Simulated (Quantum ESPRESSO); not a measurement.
# 1T-PtTe2, 1 layer: a series in biaxial strain, part 2 of 8

Aim: how the results for 1T-PtTe2, 1 layer change with biaxial strain.

Quantum ESPRESSO 7.5; plane-wave DFT, PBE, GBRV ultrasoft pseudopotentials.

So far. Step 2 (Relaxing cell and ions of the reference):  The last row is no step: it is a fresh SCF in the final cell with a new plane-wave basis, -0 meV from the row before.

### Step 3. Relaxation with pw.x, -4 %

Input file m0.relax.in:

```
&control
  prefix = 'm0.relax'
  outdir = './out'
  pseudo_dir = './pseudo'
  nstep = 40
  forc_conv_thr = 0.0003
  calculation = 'relax'
  tstress = .true.
/
&system
  ibrav = 0
  nat = 3
  ntyp = 2
  ecutwfc = 50
  ecutrho = 250
  occupations = 'smearing'
  smearing = 'fd'
  degauss = 0.002
/
&electrons
  conv_thr = 1e-09
  mixing_beta = 0.4
  electron_maxstep = 120
  mixing_mode = 'plain'
/
&ions
/
ATOMIC_SPECIES
  Te  127.6000  te_pbe_v1.uspp.F.UPF
  Pt  195.0840  pt_pbe_v1.4.uspp.F.UPF
CELL_PARAMETERS angstrom
  3.87303004320000 0.00000000000000 0.00000000000000
  -1.93651502208000 3.35414240736000 0.00000000000000
  0.00000000000000 0.00000000000000 17.44832677600000
ATOMIC_POSITIONS crystal
  Te  0.666666666700 0.333333333300 0.419889915500
  Pt  0.000000000000 0.000000000000 0.500000000000
  Te  0.333333333300 0.666666666700 0.580110084500
K_POINTS automatic
  12 12 1 0 0 0
```

Run with:

```console
$ OMP_NUM_THREADS=1 mpirun -n 4 pw.x -nk 4 -in m0.relax.in > m0.relax.out
```

The program printed:

```text
[banner, memory and clock lines left out]
Program PWSCF v.7.5 starts
[citation notice left out]

[...]
Message from routine setup:
[...]
bravais-lattice index     =            0
     lattice parameter (alat)  =       7.3190  a.u.
     unit-cell volume          =    1529.6172 (a.u.)^3
     number of atoms/cell      =            3
     number of atomic types    =            2
     number of electrons       =        28.00
     number of Kohn-Sham states=           18
     kinetic-energy cutoff     =      50.0000  Ry
     charge density cutoff     =     250.0000  Ry
     scf convergence threshold =      1.0E-09
     mixing beta               =       0.4000
     number of iterations used =            8  plain     mixing
     energy convergence thresh.=      1.0E-04
     force convergence thresh. =      3.0E-04
     Exchange-correlation=  SLA  PW   PBX  PBC
                           (   1   4   3   4   0   0   0)
     nstep                     =           40

[...]
PseudoPot. # 1 for Te read from file:
     ./pseudo/te_pbe_v1.uspp.F.UPF
     Pseudo is Ultrasoft + core correction, Zval =  6.0
     Generated by new atomic code, or converted to UPF format
     Using radial grid of  891 points,  5 beta functions with:
                l(1) =   0
                l(2) =   0
                l(3) =   1
                l(4) =   1
                l(5) =   2
     Q(r) pseudized with  6 coefficients,  rinner =    1.800   1.800   1.800
                                                       1.800   1.800

     PseudoPot. # 2 for Pt read from file:
     ./pseudo/pt_pbe_v1.4.uspp.F.UPF
     Pseudo is Ultrasoft + core correction, Zval = 16.0
     Generated by new atomic code, or converted to UPF format
     Using radial grid of  985 points,  6 beta functions with:
                l(1) =   0
                l(2) =   0
                l(3) =   1
                l(4) =   1
                l(5) =   2
                l(6) =   2
     Q(r) pseudized with  8 coefficients,  rinner =    1.300   1.300   1.300
                                                       1.300   1.300

     atomic species   valence    mass     pseudopotential
     Te                6.00   127.60000     Te( 1.00)
     Pt               16.00   195.08400     Pt( 1.00)

     12 Sym. Ops., with inversion, found

[...]
number of k points=    19  Fermi-Dirac smearing, width (Ry)=  0.0020
[...]
Dense  grid:   102189 G-vectors     FFT dimensions: (  40,  40, 180)

     Smooth grid:    73181 G-vectors     FFT dimensions: (  36,  36, 150)

     Initial potential from superposition of free atoms

     starting charge      27.4996, renormalised to      28.0000

     negative rho (up, down):  1.884E-01 0.000E+00
     Starting wfcs are   20 randomized atomic wfcs

     per-process dynamical memory:    79.0 Mb

     Self-consistent Calculation

     iteration #  1     ecut=    50.00 Ry     beta= 0.40
     Davidson diagonalization with overlap
     ethr =  1.00E-02,  avg # of iterations =  5.5

     negative rho (up, down):  1.768E-01 0.000E+00

     total energy              =    -263.12820634 Ry
     estimated scf accuracy    <       1.66739927 Ry

     iteration #  2     ecut=    50.00 Ry     beta= 0.40
[...]
negative rho (up, down):  1.785E-01 0.000E+00

[...]
total energy              =    -263.58786550 Ry
     estimated scf accuracy    <       1.22935053 Ry

     iteration #  3     ecut=    50.00 Ry     beta= 0.40
[...]
negative rho (up, down):  1.764E-01 0.000E+00

[...]
total energy              =    -263.74207589 Ry
     estimated scf accuracy    <       0.02242607 Ry

     iteration #  4     ecut=    50.00 Ry     beta= 0.40
[...]
negative rho (up, down):  1.747E-01 0.000E+00

[...]
total energy              =    -263.74669030 Ry
     estimated scf accuracy    <       0.00687252 Ry

     iteration #  5     ecut=    50.00 Ry     beta= 0.40
[...]
negative rho (up, down):  1.748E-01 0.000E+00

[...]
total energy              =    -263.74784933 Ry
     estimated scf accuracy    <       0.00129368 Ry

     iteration #  6     ecut=    50.00 Ry     beta= 0.40
[...]
negative rho (up, down):  1.749E-01 0.000E+00

[...]
total energy              =    -263.74811878 Ry
     estimated scf accuracy    <       0.00003391 Ry

[...]
iteration #  9     ecut=    50.00 Ry     beta= 0.40
[...]
negative rho (up, down):  1.749E-01 0.000E+00

[...]
total energy              =    -263.74812488 Ry
     estimated scf accuracy    <       0.00000087 Ry

     iteration # 10     ecut=    50.00 Ry     beta= 0.40
[...]
negative rho (up, down):  1.749E-01 0.000E+00

[...]
total energy              =    -263.74812510 Ry
     estimated scf accuracy    <       0.00000006 Ry

     iteration # 11     ecut=    50.00 Ry     beta= 0.40
[...]
negative rho (up, down):  1.749E-01 0.000E+00

[...]
total energy              =    -263.74812510 Ry
     estimated scf accuracy    <          3.8E-09 Ry

     iteration # 12     ecut=    50.00 Ry     beta= 0.40
[...]
negative rho (up, down):  1.749E-01 0.000E+00

[...]
End of self-consistent calculation

          k = 0.0000 0.0000 0.0000 (  9153 PWs)   bands (ev):

   -53.0066 -53.0066 -52.9946 -13.0909 -10.9221  -5.2932  -5.1679  -5.1679
    -3.3608  -3.3608  -1.7980  -0.5769   0.4493   0.4493   2.9681   2.9681
     4.0393   4.3083

          k = 0.0000 0.0962 0.0000 (  9133 PWs)   bands (ev):

   -53.0071 -53.0067 -52.9945 -13.0052 -10.9148  -5.2233  -5.1939  -5.1270
    -3.4313  -3.3957  -1.9232  -0.4465   0.1442   0.3837   2.3308   2.8200
     4.1919   4.5461

[...]
the Fermi energy is     0.6927 ev

!    total energy              =    -263.74812511 Ry
     estimated scf accuracy    <          3.1E-10 Ry
     smearing contrib. (-TS)   =      -0.00000020 Ry
     internal energy E=F+TS    =    -263.74812491 Ry

     The total energy is F=E-TS. E is the sum of the following terms:
     one-electron contribution =    -793.93159397 Ry
     hartree contribution      =     401.21713085 Ry
     xc contribution           =     -85.93392766 Ry
     ewald contribution        =     214.90026588 Ry

     convergence has been achieved in  12 iterations

     negative rho (up, down):  1.749E-01 0.000E+00

     Forces acting on atoms (cartesian axes, Ry/au):

     atom    1 type  1   force =     0.00000000   -0.00000000   -0.04262613
     atom    2 type  2   force =    -0.00000000   -0.00000000    0.00000000
     atom    3 type  1   force =     0.00000000    0.00000000    0.04262613

     Total force =     0.060282     Total SCF correction =     0.000028

     Computing stress (Cartesian axis) and pressure

     negative rho (up, down):  1.749E-01 0.000E+00
          total   stress  (Ry/bohr**3)                   (kbar)     P=       32.96
   0.00026291   0.00000000   0.00000000           38.67        0.00        0.00
   0.00000000   0.00026291   0.00000000            0.00       38.67        0.00
   0.00000000   0.00000000   0.00014643            0.00        0.00       21.54

     BFGS Geometry Optimization
     Energy error            =      3.6E-03 Ry
     Gradient error          =      4.3E-02 Ry/Bohr

     number of scf cycles    =   1
     number of bfgs steps    =   0

     energy             new  =    -263.7481251059 Ry

     new trust radius        =       0.0426261297 bohr
     new conv_thr            =       0.0000000010 Ry

ATOMIC_POSITIONS (crystal)
Te               0.6666666667        0.3333333333        0.4185971396
Pt              -0.0000000000       -0.0000000000        0.5000000000
Te               0.3333333333        0.6666666667        0.5814028604

[...]
NEW-OLD atomic charge density approx. for the potential

     negative rho (up, down):  1.749E-01 0.000E+00

     per-process dynamical memory:    85.6 Mb

[...]
!    total energy              =    -263.75126765 Ry
[...]
Total force =     0.044100     Total SCF correction =     0.000001
[...]
number of bfgs steps    =   1
[...]
energy             new  =    -263.7512676513 Ry
[...]
new trust radius        =       0.0468887427 bohr
[...]
!    total energy              =    -263.75362543 Ry
[...]
Total force =     0.027169     Total SCF correction =     0.000003
[...]
number of bfgs steps    =   2
[...]
energy             new  =    -263.7536254292 Ry
[...]
new trust radius        =       0.0703331140 bohr
[...]
!    total energy              =    -263.75513325 Ry
[...]
Total force =     0.003502     Total SCF correction =     0.000000
[...]
number of bfgs steps    =   3
[...]
energy             new  =    -263.7551332462 Ry
[...]
new trust radius        =       0.0104068778 bohr
[...]
Self-consistent Calculation

     iteration #  1     ecut=    50.00 Ry     beta= 0.40
     Davidson diagonalization with overlap
     ethr =  1.00E-06,  avg # of iterations =  3.3

     Threshold (ethr) on eigenvalues was too large:
     Diagonalizing with lowered threshold

     Davidson diagonalization with overlap
     ethr =  2.02E-08,  avg # of iterations =  3.4

     negative rho (up, down):  1.752E-01 0.000E+00

     total energy              =    -263.75515974 Ry
     estimated scf accuracy    <       0.00000365 Ry

[...]
iteration #  8     ecut=    50.00 Ry     beta= 0.40
[...]
negative rho (up, down):  1.752E-01 0.000E+00

[...]
End of self-consistent calculation

          k = 0.0000 0.0000 0.0000 (  9153 PWs)   bands (ev):

   -52.8482 -52.7884 -52.7884 -12.6735 -10.9319  -5.1174  -4.6722  -4.6722
    -3.0810  -3.0810  -1.8932  -0.7446   0.5788   0.5788   2.8190   2.8190
     3.9547   4.5015

          k = 0.0000 0.0962 0.0000 (  9133 PWs)   bands (ev):

   -52.8481 -52.7889 -52.7886 -12.5920 -10.9138  -5.0412  -4.7164  -4.6385
    -3.1513  -3.1107  -1.9969  -0.6204   0.2585   0.5212   2.2291   2.6839
     4.1184   4.6380

[...]
the Fermi energy is     0.6800 ev

!    total energy              =    -263.75516032 Ry
     estimated scf accuracy    <          2.3E-11 Ry
     smearing contrib. (-TS)   =      -0.00001957 Ry
     internal energy E=F+TS    =    -263.75514075 Ry

     The total energy is F=E-TS. E is the sum of the following terms:
     one-electron contribution =    -778.18998246 Ry
     hartree contribution      =     393.48810885 Ry
     xc contribution           =     -85.81748707 Ry
     ewald contribution        =     206.76421992 Ry

     convergence has been achieved in   8 iterations

     negative rho (up, down):  1.752E-01 0.000E+00

     Forces acting on atoms (cartesian axes, Ry/au):

     atom    1 type  1   force =    -0.00000000    0.00000000   -0.00012995
     atom    2 type  2   force =     0.00000000    0.00000000    0.00000000
     atom    3 type  1   force =     0.00000000   -0.00000000    0.00012995

     Total force =     0.000184     Total SCF correction =     0.000003

     Computing stress (Cartesian axis) and pressure

     negative rho (up, down):  1.752E-01 0.000E+00
          total   stress  (Ry/bohr**3)                   (kbar)     P=       13.66
   0.00013944   0.00000000   0.00000000           20.51        0.00        0.00
   0.00000000   0.00013944   0.00000000            0.00       20.51        0.00
   0.00000000   0.00000000  -0.00000038            0.00        0.00       -0.06

     Energy error            =      2.7E-05 Ry
     Gradient error          =      1.3E-04 Ry/Bohr

     bfgs converged in   5 scf cycles and   4 bfgs steps
     (criteria: energy <  1.0E-04 Ry, force <  3.0E-04 Ry/Bohr)

     End of BFGS Geometry Optimization

     Final energy             =    -263.7551603183 Ry

     File ./out/m0.relax.bfgs deleted, as requested
Begin final coordinates

ATOMIC_POSITIONS (crystal)
Te               0.6666666667        0.3333333333        0.4147263835
Pt              -0.0000000000       -0.0000000000        0.5000000000
Te               0.3333333333        0.6666666667        0.5852736165
End final coordinates

[...]
```

The job ended after 81 s (4 MPI ranks of Arm Neoverse V2, shared host; peak memory 0.58 GiB).

Relaxation path:

```csv
step,energy less that of the first step (eV),largest force (eV/Å)
1,0.0000,1.0960
2,-0.0428,0.8018
3,-0.0748,0.4939
4,-0.0954,0.0637
5,-0.0957,0.0033
```

The atoms that moved most (Å):

| atom | dx | dy | dz | length |
| --- | --- | --- | --- | --- |
| Te1 | 0.000 | 0.000 | -0.090 | 0.090 |
| Te3 | 0.000 | 0.000 | 0.090 | 0.090 |

The relaxed structure:

```xyz
3
Lattice="3.8730 0.0000 0.0000 -1.9365 3.3541 0.0000 0.0000 0.0000 17.4483" Properties=species:S:1:pos:R:3
Te    1.9365    1.1180    7.2363
Pt    0.0000    0.0000    8.7242
Te    0.0000    2.2361   10.2120
```

The relaxation lowers the energy by 32 meV an atom.

Read from the output:

- free energy: -3588.5718 eV
- energy at zero smearing: -3588.5716 eV
- Fermi energy: 0.68 eV

### Step 4. Self-consistent run, -4 %

The self-consistent run of this member.

Input file m0.scf.in:

```
&control
  prefix = 'm0.scf'
  outdir = './out'
  pseudo_dir = './pseudo'
  calculation = 'scf'
  tprnfor = .true.
/
&system
  ibrav = 0
  nat = 3
  ntyp = 2
  ecutwfc = 40
  ecutrho = 200
  occupations = 'smearing'
  smearing = 'fd'
  degauss = 0.002
  nbnd = 18
/
&electrons
  conv_thr = 1e-09
  mixing_beta = 0.4
  electron_maxstep = 120
  mixing_mode = 'plain'
/
ATOMIC_SPECIES
  Te  127.6000  te_pbe_v1.uspp.F.UPF
  Pt  195.0840  pt_pbe_v1.4.uspp.F.UPF
CELL_PARAMETERS angstrom
  3.87303004320000 0.00000000000000 0.00000000000000
  -1.93651502208000 3.35414240736000 0.00000000000000
  0.00000000000000 0.00000000000000 17.44832677600000
ATOMIC_POSITIONS crystal
  Te  0.666666666700 0.333333333300 0.414726383500
  Pt  0.000000000000 0.000000000000 0.500000000000
  Te  0.333333333300 0.666666666700 0.585273616500
K_POINTS automatic
  12 12 1 0 0 0
```

Run with:

```console
$ OMP_NUM_THREADS=1 mpirun -n 4 pw.x -nk 4 -in m0.scf.in > m0.scf.out
```

The program printed:

```text
[banner, memory and clock lines left out]
Program PWSCF v.7.5 starts
[citation notice left out]

[...]
Message from routine setup:
[...]
bravais-lattice index     =            0
     lattice parameter (alat)  =       7.3190  a.u.
     unit-cell volume          =    1529.6172 (a.u.)^3
     number of atoms/cell      =            3
     number of atomic types    =            2
     number of electrons       =        28.00
     number of Kohn-Sham states=           18
     kinetic-energy cutoff     =      40.0000  Ry
     charge density cutoff     =     200.0000  Ry
     scf convergence threshold =      1.0E-09
     mixing beta               =       0.4000
     number of iterations used =            8  plain     mixing
     Exchange-correlation=  SLA  PW   PBX  PBC
                           (   1   4   3   4   0   0   0)

[...]
PseudoPot. # 1 for Te read from file:
     ./pseudo/te_pbe_v1.uspp.F.UPF
     Pseudo is Ultrasoft + core correction, Zval =  6.0
     Generated by new atomic code, or converted to UPF format
     Using radial grid of  891 points,  5 beta functions with:
                l(1) =   0
                l(2) =   0
                l(3) =   1
                l(4) =   1
                l(5) =   2
     Q(r) pseudized with  6 coefficients,  rinner =    1.800   1.800   1.800
                                                       1.800   1.800

     PseudoPot. # 2 for Pt read from file:
     ./pseudo/pt_pbe_v1.4.uspp.F.UPF
     Pseudo is Ultrasoft + core correction, Zval = 16.0
     Generated by new atomic code, or converted to UPF format
     Using radial grid of  985 points,  6 beta functions with:
                l(1) =   0
                l(2) =   0
                l(3) =   1
                l(4) =   1
                l(5) =   2
                l(6) =   2
     Q(r) pseudized with  8 coefficients,  rinner =    1.300   1.300   1.300
                                                       1.300   1.300

     atomic species   valence    mass     pseudopotential
     Te                6.00   127.60000     Te( 1.00)
     Pt               16.00   195.08400     Pt( 1.00)

     12 Sym. Ops., with inversion, found

[...]
number of k points=    19  Fermi-Dirac smearing, width (Ry)=  0.0020
[...]
Dense  grid:    73181 G-vectors     FFT dimensions: (  36,  36, 150)

     Smooth grid:    52279 G-vectors     FFT dimensions: (  30,  30, 135)

     Initial potential from superposition of free atoms

     starting charge      27.4996, renormalised to      28.0000

     negative rho (up, down):  1.844E-01 0.000E+00
     Starting wfcs are   20 randomized atomic wfcs

     per-process dynamical memory:    57.5 Mb

     Self-consistent Calculation

     iteration #  1     ecut=    40.00 Ry     beta= 0.40
     Davidson diagonalization with overlap
     ethr =  1.00E-02,  avg # of iterations =  5.3

     negative rho (up, down):  1.729E-01 0.000E+00

     total energy              =    -263.11616898 Ry
     estimated scf accuracy    <       1.70498134 Ry

     iteration #  2     ecut=    40.00 Ry     beta= 0.40
[...]
negative rho (up, down):  1.745E-01 0.000E+00

[...]
total energy              =    -263.56815973 Ry
     estimated scf accuracy    <       1.45084119 Ry

     iteration #  3     ecut=    40.00 Ry     beta= 0.40
[...]
negative rho (up, down):  1.726E-01 0.000E+00

[...]
total energy              =    -263.74761094 Ry
     estimated scf accuracy    <       0.02229218 Ry

     iteration #  4     ecut=    40.00 Ry     beta= 0.40
[...]
negative rho (up, down):  1.710E-01 0.000E+00

[...]
total energy              =    -263.75221795 Ry
     estimated scf accuracy    <       0.00693755 Ry

     iteration #  5     ecut=    40.00 Ry     beta= 0.40
[...]
negative rho (up, down):  1.712E-01 0.000E+00

[...]
total energy              =    -263.75328476 Ry
     estimated scf accuracy    <       0.00152224 Ry

     iteration #  6     ecut=    40.00 Ry     beta= 0.40
[...]
negative rho (up, down):  1.712E-01 0.000E+00

[...]
total energy              =    -263.75365166 Ry
     estimated scf accuracy    <       0.00014084 Ry

[...]
iteration #  9     ecut=    40.00 Ry     beta= 0.40
[...]
negative rho (up, down):  1.713E-01 0.000E+00

[...]
total energy              =    -263.75366038 Ry
     estimated scf accuracy    <       0.00000022 Ry

     iteration # 10     ecut=    40.00 Ry     beta= 0.40
[...]
negative rho (up, down):  1.713E-01 0.000E+00

[...]
total energy              =    -263.75366044 Ry
     estimated scf accuracy    <          6.0E-09 Ry

     iteration # 11     ecut=    40.00 Ry     beta= 0.40
[...]
negative rho (up, down):  1.713E-01 0.000E+00

[...]
total energy              =    -263.75366043 Ry
     estimated scf accuracy    <       0.00000004 Ry

     iteration # 12     ecut=    40.00 Ry     beta= 0.40
[...]
negative rho (up, down):  1.713E-01 0.000E+00

[...]
End of self-consistent calculation

          k = 0.0000 0.0000 0.0000 (  6613 PWs)   bands (ev):

   -52.8500 -52.7902 -52.7902 -12.6732 -10.9318  -5.1175  -4.6726  -4.6726
    -3.0815  -3.0815  -1.8932  -0.7444   0.5790   0.5790   2.8189   2.8189
     3.9578   4.5039

          k = 0.0000 0.0962 0.0000 (  6589 PWs)   bands (ev):

   -52.8499 -52.7906 -52.7903 -12.5917 -10.9137  -5.0412  -4.7167  -4.6388
    -3.1518  -3.1111  -1.9969  -0.6203   0.2587   0.5214   2.2290   2.6838
     4.1219   4.6411

[...]
the Fermi energy is     0.6801 ev

!    total energy              =    -263.75366043 Ry
     estimated scf accuracy    <          1.4E-10 Ry
     smearing contrib. (-TS)   =      -0.00001962 Ry
     internal energy E=F+TS    =    -263.75364081 Ry

     The total energy is F=E-TS. E is the sum of the following terms:
     one-electron contribution =    -778.18301001 Ry
     hartree contribution      =     393.48427701 Ry
     xc contribution           =     -85.81912776 Ry
     ewald contribution        =     206.76421996 Ry

     convergence has been achieved in  12 iterations

     negative rho (up, down):  1.713E-01 0.000E+00

     Forces acting on atoms (cartesian axes, Ry/au):

     atom    1 type  1   force =     0.00000000    0.00000000   -0.00022776
     atom    2 type  2   force =     0.00000000   -0.00000000    0.00000000
     atom    3 type  1   force =    -0.00000000   -0.00000000    0.00022776

     Total force =     0.000322     Total SCF correction =     0.000018

[...]
```

The job ended after 14 s (4 MPI ranks; peak memory 0.65 GiB; 55 s of CPU time).

This step gave:

```
free energy                          : -3588.5514 eV
energy at zero smearing              : -3588.5512 eV
Fermi energy                         : 0.6801 eV
valence top, on the run's zero       : 0.5790 eV
conduction bottom, on the run's zero : 0.8031 eV
gap by band count                    : 0.2241 eV
```

(Continued in part 3 of 8.)

[Logs are printed without paths, hosts, clocks, repeated set-up lines and the standing remarks that a program may print on its own settings, such as how far it seeks lower states.]

[Hosts, paths, dates, database ids (printed as entryN), source tags and the programs' standing remarks are cut or masked in the printed files.]

[Maps of the electrostatic potential energy from the unnamed code leave out the sawtooth potential of an applied field or a dipole correction, so their vacuum need not be flat; planar profiles and work functions include it.]
